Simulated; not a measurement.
# 1T-SnS2 bilayer (AA) in a perpendicular field, part 3 of 3

Wanted: the out-of-plane response of the 1T-SnS2 bilayer (AA). A positive field points along +c.

Plane-wave DFT, PBE-D3(BJ), built-in PAW.

So far. Step 5 (Single point, field -0.1 V/Å): The dipole is -0.0627 e·Å, and the gap 1.491 eV.

## Step 6: Single point, field 0.2 V/Å

File input.yaml:

```yaml
crystal:
  lattice:
    - [3.6672632796, 0.0, 0.0]
    - [-1.8336316398, 3.1759431625, 0.0]
    - [0.0, 0.0, 26.7779092762]
  atoms:
    - { symbol: S, position: [0.6666666667, 0.3333333333, 0.3360979346] }
    - { symbol: Sn, position: [0.0, 0.0, 0.3914598517] }
    - { symbol: S, position: [0.3333333333, 0.6666666667, 0.4467329581] }
    - { symbol: S, position: [0.6666666667, 0.3333333333, 0.5532670419] }
    - { symbol: Sn, position: [0.0, 0.0, 0.6085401483] }
    - { symbol: S, position: [0.3333333333, 0.6666666667, 0.6639020654] }
kpoints:
  mp_grid: { grid: [18, 18, 1] }
  band_path:
    path: [[0, 0, 0], [0.5, 0, 0], [0.33333333, 0.33333333, 0], [0, 0, 0]]
    npoints: 16
hamiltonian:
  xc: pbe
  dispersion: d3bj
scf:
  occupations: { method: fermi_dirac, width: 0.02585 }
  convergence: { dr2_threshold: 1.0e-10 }
efield:
  axis: 3
  dipole_correction: true
  ramp_position: 0.9533
  ramp_width: 0.0934
  amplitude: 0.2
output:
  write_potential: true
  write_density: true
  volumetric_format: npy
```

Run with:

```sh
> dft run input.yaml --threads 2 --pin off --max-ram 3072MiB --backend cpu --events-out ev --progress --plain --runs-dir out
```

Numbers of over 12 decimals in the logs are rounded to 6 here.

What it wrote:

```text
[...]
Crystal: 6 atoms, lattice volume = 311.883 Å³
Basis set: ecut = 420 eV, 6053 PW (Γ)
Bands: 32, of which v1, the nominal top of the filled ones, is band 26 counted from 1 (25 counted from 0)
Symmetry: 6 space group operations
k-points: 37 of 324 (time reversal used)
[...]
k-point 0: bands = [... 22 lower, -1.2630, -1.2630, -1.0728, -1.0728, 1.1534, 1.8270, 2.6947, 2.8717, ... 2 higher]
  k-point 1: bands = [... 22 lower, -1.3084, -1.2245, -1.1920, -1.0307, 1.3423, 1.8996, 2.8894, 3.0687, ... 2 higher]
  k-point 2: bands = [... 22 lower, -1.5864, -1.2259, -1.1853, -0.9827, 1.6847, 1.9936, 3.2939, 3.4841, ... 2 higher]
  k-point 36: bands = [... 22 lower, -2.0351, -2.0261, -1.4365, -1.4014, 1.2869, 1.8723, 4.7015, 4.7397, ... 2 higher]
[key lines of the parts left out:]
SCF converged after 14 iterations
Free energy (F): -15660.570404 eV
Fermi energy:    -0.240472 eV
Dipole field:    D = 0.072754 V/Å  (p = 0.125397 e·Å, saw-weighted, corrected)
```

It took 68 s on 2 threads of Arm Neoverse N1, shared host; peak memory 0.7 GiB.

The dipole is 0.125 e·Å, and the gap 1.432 eV.

## Step 7: Atoms held, field 0.3 V/Å

input.yaml, as its differences from that of step 6:

```diff
@@ -26,5 +26,5 @@
   dipole_correction: true
-  ramp_position: 0.9533
-  ramp_width: 0.0934
-  amplitude: 0.2
+  ramp_position: 0.9506
+  ramp_width: 0.0987
+  amplitude: 0.3
 output:
```

What it wrote:

```text
[...]
Crystal: 6 atoms, lattice volume = 311.883 Å³
Basis set: ecut = 420 eV, 6053 PW (Γ)
Bands: 32, of which v1, the nominal top of the filled ones, is band 26 counted from 1 (25 counted from 0)
Symmetry: 6 space group operations
k-points: 37 of 324 (time reversal used)
[...]
k-point 0: bands = [... 22 lower, -1.3004, -1.3004, -1.0316, -1.0316, 1.1369, 1.8395, 2.6514, 2.9130, ... 2 higher]
  k-point 1: bands = [... 22 lower, -1.3051, -1.2652, -1.1550, -0.9903, 1.3228, 1.9152, 2.8457, 3.1100, ... 2 higher]
  k-point 2: bands = [... 22 lower, -1.5467, -1.2257, -1.2193, -0.9439, 1.6535, 2.0210, 3.2504, 3.5244, ... 2 higher]
  k-point 36: bands = [... 22 lower, -2.0547, -2.0402, -1.4304, -1.3788, 1.2691, 1.8871, 4.6777, 4.7338, ... 2 higher]
[key lines of the parts left out:]
SCF converged after 14 iterations
Free energy (F): -15660.586081 eV
Fermi energy:    -0.240184 eV
Dipole field:    D = 0.109163 V/Å  (p = 0.188151 e·Å, saw-weighted, corrected)
```

Run time: 69 s. Hardware: 2 threads; peak memory 0.7 GiB; 2.3 min of CPU time.

The dipole is 0.188 e·Å, and the gap 1.360 eV.

## Step 8: Response, atoms held

This step: plane-wave DFT, PBE-D3(BJ), built-in PAW; response to a field along the normal, atoms held.

The dipoles give the slope, and the difference of two potentials shows where the field is screened.

Numbers from this step:

- equivalent conductor thickness p/(ε₀AE): 9.738 Å
- distance between the outer atoms: 8.778 Å

Dipole of the cell against applied field:

```csv
applied field (V/Å),dipole of the cell (e·Å)
-0.100,-0.0627
0.000,-9.5e-7
0.100,0.0627
0.200,0.125
0.300,0.188
```

Local field over the applied field, running mean. From the potentials at -0.1 and 0.1 V/Å; running mean over 2.8 Å. Table of local field over applied field by z:

z (Å), local field over applied field and a bar:
```
      4.5      0.999 ##############################
      5.0      0.997 ##############################
      5.5      0.990 ##############################
      6.0      0.970 #############################
      6.5      0.920 ###########################
      7.0      0.819 ########################
      7.5      0.675 ####################
      8.0      0.512 ##############
      8.5      0.349 #########
      9.0      0.215 #####
      9.5      0.124 ##
     10.0      0.075 #
     10.5      0.058 
     11.0      0.070 
     11.5      0.105 #
     12.0      0.153 ###
     12.5      0.203 #####
     13.0      0.240 ######
     13.5      0.248 ######
     14.0      0.226 #####
     14.5      0.181 ####
     15.0      0.130 ##
     15.5      0.087 #
     16.0      0.061 
     16.5      0.061 
     17.0      0.092 #
     17.5      0.159 ###
     18.0      0.269 #######
     18.5      0.419 ############
     19.0      0.586 #################
     19.5      0.742 ######################
     20.0      0.870 ##########################
     20.5      0.947 ############################
     21.0      0.981 #############################
     21.5      0.994 ##############################
     22.0      0.998 ##############################
     22.5      0.999 ##############################
```

The induced electron density oscillates, so the rows of the table below give means over windows of 2.98 Å about each position, cut where the curve ends. Its maxima inside the range that stand out by 2 % of the span (Å: e/Å³ per V/Å): 8.0: 0.00356, 11.0: 9.8e-4, 14.0: 0.00186, 16.8: 9.5e-4. Its minima: 10.0: -9.5e-4, 12.8: -0.00186, 15.8: -9.8e-4, 18.7: -0.00356.

Electrons, planar mean, per unit field. Induced electron density against z; means over each step:

```csv
z (Å),induced electron density (e/Å³ per V/Å)
5.51,1.4e-4
8.49,0.00159
11.47,-5.0e-4
14.45,4.5e-4
17.43,-9.7e-4
20.41,-7.2e-4
```

The smaller of the gaps on the path and on the k-mesh, counted as 0 under 0.03 eV. Gap against applied field:

```csv
applied field (V/Å),gap (eV)
-0.100,1.49
0.000,1.52
0.100,1.49
0.200,1.43
0.300,1.36
```

By hand: between -0.1 and 0.1 V/Å the dipole changes by 0.1254 e·Å, a slope of 0.6268 e·Å²/V. A perfect conductor of thickness t has p = ε₀AEt, so t = 180.95 × 0.6268 / 11.647 = 9.74 Å (e/ε₀ = 180.95 V·Å, A in Å²).

The induced dipole is that of a conductor 9.74 Å thick.

## Step 9: What came out

```json
{"gap without field": "1.52 eV", "ionisation energy, upper face": "6.74 eV", "electron affinity, upper face": "5.22 eV", "equivalent conductor thickness, atoms held": "9.74 Å"}
```

In words: The induced dipole equals that of a perfect conductor 9.74 Å thick, while the outer atoms lie 8.78 Å apart; an out-of-plane ε follows only once a thickness t is chosen, by 1 − 1/ε = 9.74 Å / t. The gap goes from 1.52 eV to 1.36 eV at 0.3 V/Å. Semilocal functionals give gaps that are too small, and excitons are not included. Spin-orbit coupling is left out, which matters for the bands of elements this heavy.

[Logs are printed without paths, hosts, clocks, repeated set-up lines and the standing remarks that a program may print on its own settings, such as how far it seeks lower states.]

[Hosts, paths, dates, database ids (printed as entryN), source tags and the programs' standing remarks are cut or masked in the printed files.]

[Maps of the electrostatic potential energy from the program leave out the sawtooth potential of an applied field or a dipole correction, so their vacuum need not be flat; planar profiles and work functions include it.]
